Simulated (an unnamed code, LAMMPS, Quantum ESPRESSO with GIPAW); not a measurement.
# Melt-quench, DFT and GIPAW on a model silicon aluminium oxynitride glass, part 2 of 3

LAMMPS, the unnamed code and Quantum ESPRESSO with GIPAW; PBE.

So far: Melt and quench; Relaxation by DFT.

### 3. Field gradients

Nuclei with spin above ½ feel the field gradient, which sets the width and offset of their lines. It is a ground-state property, so one SCF run gives it.

This step: DFT, PBE, plane waves, PAW, scalar-relativistic, field gradients; PAW set soft_1, on the relaxed atoms.

input.yaml reads:

```yaml
crystal:
  lattice:
    - [7.08018676, 0.00751638, -0.17111911]
    - [0.00751638, 7.0242244, -0.15918452]
    - [-0.17111911, -0.15918452, 6.61123948]
  atoms:
    - { symbol: Si, position: [0.16910318, 0.4712323, 0.21269867] }
    - { symbol: Si, position: [0.78241456, 0.90026313, 0.20871772] }
    - { symbol: Si, position: [0.88286523, 0.22808972, 0.95211728] }
    - { symbol: Si, position: [0.93912888, 0.63110014, 0.55908956] }
    - { symbol: Si, position: [0.48609922, 0.17698281, 0.10529107] }
    - { symbol: Si, position: [0.03121167, 0.97394862, 0.59880893] }
    - { symbol: Al, position: [0.26955049, 0.79053915, 0.93553451] }
    - { symbol: Al, position: [0.63915708, 0.55010398, 0.88898204] }
    - { symbol: Ca, position: [0.43752495, 0.77951292, 0.46368485] }
    - { symbol: Ca, position: [0.25371743, 0.32011095, 0.70990585] }
    - { symbol: O, position: [0.93053671, 0.1520227, 0.71419016] }
    - { symbol: O, position: [0.91785922, 0.03370906, 0.08441142] }
    - { symbol: O, position: [0.74871663, 0.56013217, 0.65474486] }
    - { symbol: O, position: [0.36858885, 0.3372727, 0.23604081] }
    - { symbol: O, position: [0.59494617, 0.0342224, 0.27019655] }
    - { symbol: O, position: [0.3465041, 0.03346284, 0.96011723] }
    - { symbol: O, position: [0.25563096, 0.69115, 0.17375671] }
    - { symbol: O, position: [0.70008072, 0.71158349, 0.09071579] }
    - { symbol: O, position: [0.05902974, 0.78409623, 0.75401758] }
    - { symbol: O, position: [0.41189242, 0.63062759, 0.79070763] }
    - { symbol: O, position: [0.23878259, 0.02581287, 0.53328963] }
    - { symbol: "N", position: [0.88327934, 0.8419602, 0.4357015] }
    - { symbol: "N", position: [0.64507552, 0.29411162, 0.96302002] }
    - { symbol: "N", position: [0.04483349, 0.3989766, -0.00029933] }
    - { symbol: "N", position: [0.09297185, 0.48475082, 0.45338196] }
  symmetry: { detect: false }
kpoints:
  mp_grid: { grid: [2, 2, 2] }
scf:
  occupations: { method: fixed }
hamiltonian:
  xc: pbe
  pseudopotentials: { kind: paw, frozen_core: stored, paw: { folder: soft_1 } }
output:
  forces: true
  stress: true
  efg:
    quadrupole_moments_barn: { Al: 0.1466, Ca: -0.0408, O: -0.02558, "N": 0.02044 }
  write_density: true
  write_potential: true
  elf: true
  volumetric_format: npy
```

Started as:

```console
$ dft run input.yaml --threads 4 --pin off --max-ram 14336MiB --backend cpu --events-out ev --progress --plain --runs-dir out
```

Log:

```text
[... set-up, SCF cycles and energies left out ...]
--- PAW observables at the nuclei: V_zz in 10²¹ V/m², potentials from the cell's mean, atoms counted from 1 ---
  atom   1  Si V_zz =    -5.036932   η = 0.5005   by run symmetry: not_imposed
            electrostatic potential = -1357.011463 V   contact ρ = none
  atom   2  Si V_zz =    +2.658509   η = 0.1593   by run symmetry: not_imposed
            electrostatic potential = -1356.310737 V   contact ρ = none
  atom   3  Si V_zz =    -4.640684   η = 0.7025   by run symmetry: not_imposed
            electrostatic potential = -1356.637438 V   contact ρ = none
  atom   4  Si V_zz =    +6.831498   η = 0.9378   by run symmetry: not_imposed
            electrostatic potential = -1356.467783 V   contact ρ = none
  atom   5  Si V_zz =    +1.846297   η = 0.7825   by run symmetry: not_imposed
            electrostatic potential = -1356.121613 V   contact ρ = none
  atom   6  Si V_zz =    +4.795219   η = 0.5665   by run symmetry: not_imposed
            electrostatic potential = -1356.434633 V   contact ρ = none
  atom   7  Al V_zz =    +2.498114   η = 0.0895   by run symmetry: not_imposed   C_q = +8.8552 MHz
            electrostatic potential = -1226.754931 V   contact ρ = none
  atom   8  Al V_zz =    +1.875517   η = 0.2317   by run symmetry: not_imposed   C_q = +6.6483 MHz
            electrostatic potential = -1227.429457 V   contact ρ = none
  atom   9  Ca V_zz =    -2.797997   η = 0.7669   by run symmetry: not_imposed   C_q = +2.7603 MHz
            electrostatic potential = -2212.439666 V   contact ρ = none
  atom  10  Ca V_zz =    +3.702135   η = 0.6139   by run symmetry: not_imposed   C_q = -3.6523 MHz
            electrostatic potential = -2213.440656 V   contact ρ = none
  atom  11  O  V_zz =    +8.705370   η = 0.1483   by run symmetry: not_imposed   C_q = -5.3845 MHz
            electrostatic potential = -620.265743 V   contact ρ = none
  atom  12  O  V_zz =    +8.495315   η = 0.3005   by run symmetry: not_imposed   C_q = -5.2545 MHz
            electrostatic potential = -620.416462 V   contact ρ = none
  atom  13  O  V_zz =    +6.481010   η = 0.6144   by run symmetry: not_imposed   C_q = -4.0086 MHz
            electrostatic potential = -620.879771 V   contact ρ = none
  atom  14  O  V_zz =    +8.947990   η = 0.4333   by run symmetry: not_imposed   C_q = -5.5345 MHz
            electrostatic potential = -620.634628 V   contact ρ = none
  atom  15  O  V_zz =    +7.182219   η = 0.8828   by run symmetry: not_imposed   C_q = -4.4424 MHz
            electrostatic potential = -620.100732 V   contact ρ = none
  atom  16  O  V_zz =    +8.067263   η = 0.3601   by run symmetry: not_imposed   C_q = -4.9898 MHz
            electrostatic potential = -620.706183 V   contact ρ = none
  atom  17  O  V_zz =    +6.022048   η = 0.7608   by run symmetry: not_imposed   C_q = -3.7248 MHz
            electrostatic potential = -620.884396 V   contact ρ = none
  atom  18  O  V_zz =    +7.225573   η = 0.3961   by run symmetry: not_imposed   C_q = -4.4692 MHz
            electrostatic potential = -620.841532 V   contact ρ = none
  atom  19  O  V_zz =    -8.138823   η = 0.3267   by run symmetry: not_imposed   C_q = +5.0340 MHz
            electrostatic potential = -619.617512 V   contact ρ = none
  atom  20  O  V_zz =    +3.225547   η = 0.3114   by run symmetry: not_imposed   C_q = -1.9951 MHz
            electrostatic potential = -620.946220 V   contact ρ = none
  atom  21  O  V_zz =    +4.941254   η = 0.3731   by run symmetry: not_imposed   C_q = -3.0563 MHz
            electrostatic potential = -621.313650 V   contact ρ = none
  atom  22  N  V_zz =    -4.151028   η = 0.2276   by run symmetry: not_imposed   C_q = -2.0516 MHz
            electrostatic potential = -512.883295 V   contact ρ = none
  atom  23  N  V_zz =    -4.159317   η = 0.5755   by run symmetry: not_imposed   C_q = -2.0557 MHz
            electrostatic potential = -513.136778 V   contact ρ = none
  atom  24  N  V_zz =    +2.780290   η = 0.8576   by run symmetry: not_imposed   C_q = +1.3741 MHz
            electrostatic potential = -514.241915 V   contact ρ = none
  atom  25  N  V_zz =    +3.510882   η = 0.5860   by run symmetry: not_imposed   C_q = +1.7352 MHz
            electrostatic potential = -513.962174 V   contact ρ = none
--- Band table (eV; the first three rows and the last of 8) ---
[...]
```

Run time: 6.6 s. Hardware: 4 threads of Arm Neoverse V2, shared host; peak memory 0.97 GiB; 25 s of CPU time.

The largest coupling is 8.9 MHz, on Al7 (Al[4]).

Valence density in the ab plane at fractional z = 0.936, with atoms of Si and Al and O and N within 0.2 Å of it. It is the smooth field of the valence electrons, not physical close to the nuclei.

Ten steps, logarithmic in the rise over the least value, from '0' (0.0 e/Å³) to '9' (6.2 e/Å³), each cell a mean:
```
10013577641000001222
11112455421000000111
11221223210000000000
12221012210112210000
12221112321123321000
01111223332233331000
00111233443233321000
11111123333212221000
33211112222111111112
55431001112222221124
77642100012344422245
77642100013567543346
66532100124688754346
54321111124688764334
33211112224677654223
21101244333445443333
21012567642222223343
21013699852110112343
21013799852100012333
```
Columns run along a (7.1 Å), rows up along b (7.0 Å). Atoms in or near the plane, at fractional coordinates: Si at (0.88, 0.23), Al at (0.27, 0.79), O at (0.35, 0.03), N at (0.65, 0.29).

Electrostatic potential energy in the ab plane at fractional z = 0.936, with atoms of Si and Al and O and N within 0.2 Å of it. With pseudopotentials it is smooth inside the atoms' cores, unlike the true potential.

Values in eV, 10 rows by 16 columns, each cell a mean:
```
 10   9   6   1  -6 -14  -5   8  10  10  10   9  10  10  10  10
 10   6  -4  -6   4  -4  -4   6   9  10  10  10  10  10  11  11
 10   7  -3  -6   2  -5  -3   6   8   7   6   7   9  10  11  11
 11   9   7   2   0   3   6   7   2  -6  -5  -6   2   8  10  11
 10  10  10   9   9   9   9   7  -4  -6   4  -6  -3   7  10  11
-17 -13   6   9   8   8   8   8   4  -3  -6  -3   4   6   8   3
-14  -8   7   8   7   6   7   7   6 -14 -26 -17  -1 -11 -15 -10
 -2   8  10   9   8   7   5   4   4 -11 -21 -14 -12 -24 -13 -26
  3   8  10  10   6  -4  -3   3   5   7   8   7  -1 -17 -20 -13
  9  10  10   9 -13 -30 -27   1   8   9   9   9   8   6   6   7
```
Columns run along a (7.1 Å; values clipped at the 3rd and 97th percentile), rows up along b (7.0 Å). Atoms in or near the plane, at fractional coordinates: Si at (0.88, 0.23), Al at (0.27, 0.79), O at (0.35, 0.03), N at (0.65, 0.29).

### 4. Ground state in pw.x

gipaw.x reads the ground state of pw.x, so the SCF is repeated there with files that carry the core reconstruction and a tight threshold.

A patched development version of Quantum ESPRESSO. The PAW files were made with ld1.x from the pslibrary 1.0.0 recipes, with GIPAW reconstruction switched on.

scf.in reads:

```
&control
  calculation = 'scf'
  prefix = 'x'
  outdir = './tmp/'
  pseudo_dir = './'
/
&system
  ibrav = 0
  nat = 25
  ntyp = 5
  ecutwfc = 50
  ecutrho = 340
  nbnd = 68
  nosym = .true.
/
&electrons
  conv_thr = 1.0d-09
  mixing_beta = 0.7
  electron_maxstep = 100
/
ATOMIC_SPECIES
  Si 28.085 Si.pbe-n-kjpaw_psl.1.0.0-gipaw.UPF
  Al 26.982 Al.pbe-n-kjpaw_psl.1.0.0-gipaw.UPF
  Ca 40.078 Ca.pbe-spn-kjpaw_psl.1.0.0-gipaw.UPF
  O 15.999 O.pbe-n-kjpaw_psl.1.0.0-gipaw.UPF
  N 14.007 N.pbe-n-kjpaw_psl.1.0.0-gipaw.UPF
CELL_PARAMETERS angstrom
  7.08018676 0.00751638 -0.17111911
  0.00751638 7.02422440 -0.15918452
  -0.17111911 -0.15918452 6.61123948
ATOMIC_POSITIONS crystal
  Si 0.16910318 0.47123230 0.21269867
  Si 0.78241456 0.90026313 0.20871772
  Si 0.88286523 0.22808972 0.95211728
  Si 0.93912888 0.63110014 0.55908956
  Si 0.48609922 0.17698281 0.10529107
  Si 0.03121167 0.97394862 0.59880893
  Al 0.26955049 0.79053915 0.93553451
  Al 0.63915708 0.55010398 0.88898204
  Ca 0.43752495 0.77951292 0.46368485
  Ca 0.25371743 0.32011095 0.70990585
  O 0.93053671 0.15202270 0.71419016
  O 0.91785922 0.03370906 0.08441142
  O 0.74871663 0.56013217 0.65474486
  O 0.36858885 0.33727270 0.23604081
  O 0.59494617 0.03422240 0.27019655
  O 0.34650410 0.03346284 0.96011723
  O 0.25563096 0.69115000 0.17375671
  O 0.70008072 0.71158349 0.09071579
  O 0.05902974 0.78409623 0.75401758
  O 0.41189242 0.63062759 0.79070763
  O 0.23878259 0.02581287 0.53328963
  N 0.88327934 0.84196020 0.43570150
  N 0.64507552 0.29411162 0.96302002
  N 0.04483349 0.39897660 -0.00029933
  N 0.09297185 0.48475082 0.45338196
K_POINTS automatic
  2 2 2 1 1 1
```

Started as:

```console
$ mpirun -np 4 pw.x -nk 2 -in scf.in > scf.out
```

Log:

```text
bravais-lattice index     =            0
     lattice parameter (alat)  =      13.3835  a.u.
     unit-cell volume          =    2216.2241 (a.u.)^3
     number of atoms/cell      =           25
     number of atomic types    =            5
     number of electrons       =       136.00
     number of Kohn-Sham states=           68
     kinetic-energy cutoff     =      50.0000  Ry
     charge density cutoff     =     340.0000  Ry
     scf convergence threshold =      1.0E-09
     mixing beta               =       0.7000
     number of iterations used =            8  plain     mixing
     Exchange-correlation= SLA-PW-PBX-PBC
                           (   1   4   3   4   0   0   0)
[...]
Si                4.00    28.08500     Si( 1.00)
     Al                3.00    26.98200     Al( 1.00)
     Ca               10.00    40.07800     Ca( 1.00)
     O                 6.00    15.99900     O ( 1.00)
     N                 5.00    14.00700     N ( 1.00)

     No symmetry found
[...]
number of k points=     4
[...]
Dense  grid:   234605 G-vectors     FFT dimensions: (  80,  80,  75)

     Smooth grid:   105801 G-vectors     FFT dimensions: (  64,  60,  60)

     Check: negative core charge=   -0.000003

     Initial potential from superposition of free atoms

     starting charge     135.9823, renormalised to     136.0000
     Starting wfcs are  108 randomized atomic wfcs

     Self-consistent Calculation

     iteration #  1     ecut=    50.00 Ry     beta= 0.70
     Davidson diagonalization with overlap
     ethr =  1.00E-02,  avg # of iterations =  2.0

     total energy              =   -1195.05890688 Ry
     estimated scf accuracy    <       8.54294381 Ry

     iteration #  2     ecut=    50.00 Ry     beta= 0.70
     Davidson diagonalization with overlap
     ethr =  6.28E-03,  avg # of iterations =  4.8

     total energy              =   -1199.37776344 Ry
     estimated scf accuracy    <       3.14630416 Ry

     iteration #  3     ecut=    50.00 Ry     beta= 0.70
     Davidson diagonalization with overlap
     ethr =  2.31E-03,  avg # of iterations =  4.2

     total energy              =   -1200.06685263 Ry
     estimated scf accuracy    <       1.09301045 Ry

     iteration #  4     ecut=    50.00 Ry     beta= 0.70
     Davidson diagonalization with overlap
     ethr =  8.04E-04,  avg # of iterations =  3.5

     total energy              =   -1199.97268089 Ry
     estimated scf accuracy    <       0.49287817 Ry

     iteration #  5     ecut=    50.00 Ry     beta= 0.70
     Davidson diagonalization with overlap
     ethr =  3.62E-04,  avg # of iterations =  5.2

     total energy              =   -1200.24298650 Ry
     estimated scf accuracy    <       0.09562342 Ry

     iteration #  6     ecut=    50.00 Ry     beta= 0.70
     Davidson diagonalization with overlap
     ethr =  7.03E-05,  avg # of iterations =  4.8

     total energy              =   -1200.24028592 Ry
     estimated scf accuracy    <       0.09409342 Ry

[...]
total energy              =   -1200.26469967 Ry
[...]
iteration # 23     ecut=    50.00 Ry     beta= 0.70
     Davidson diagonalization with overlap
     ethr =  2.49E-10,  avg # of iterations = 10.0

     total energy              =   -1200.26470044 Ry
     estimated scf accuracy    <       0.00000009 Ry

     iteration # 24     ecut=    50.00 Ry     beta= 0.70
     Davidson diagonalization with overlap
     ethr =  6.56E-11,  avg # of iterations =  3.0

     total energy              =   -1200.26470044 Ry
     estimated scf accuracy    <       0.00000002 Ry

     iteration # 25     ecut=    50.00 Ry     beta= 0.70
     Davidson diagonalization with overlap
     ethr =  1.57E-11,  avg # of iterations =  6.0

     End of self-consistent calculation
     [one-electron energies left out]

!    total energy              =   -1200.26470046 Ry
     total all-electron energy =     -9269.678407 Ry
     estimated scf accuracy    <          6.7E-10 Ry

     The total energy is the sum of the following terms:
     one-electron contribution =    -273.08088589 Ry
     hartree contribution      =     212.25399196 Ry
     xc contribution           =    -174.35746720 Ry
     ewald contribution        =    -425.12008409 Ry
     one-center paw contrib.   =    -539.96025524 Ry

     convergence has been achieved in  25 iterations
[...]
JOB DONE.
```

Hardware: 4 MPI ranks.

(Part 2 of 3 ends here.)

[Banner, clock, file and message-heading lines were taken out of the pw.x and gipaw.x logs.]

[Logs are printed without paths, hosts, clocks, repeated set-up lines and the standing remarks that a program may print on its own settings, such as how far it seeks lower states.]

[Hosts, paths, dates, database ids (printed as entryN), source tags and the programs' standing remarks are cut or masked in the printed files.]

[Where a shifted k mesh is named, it is that of the shielding runs; field gradients and relaxations by the unnamed code can have run on the unshifted mesh.]

[This study's Quantum ESPRESSO runs used a patched development version (8.0dev).]
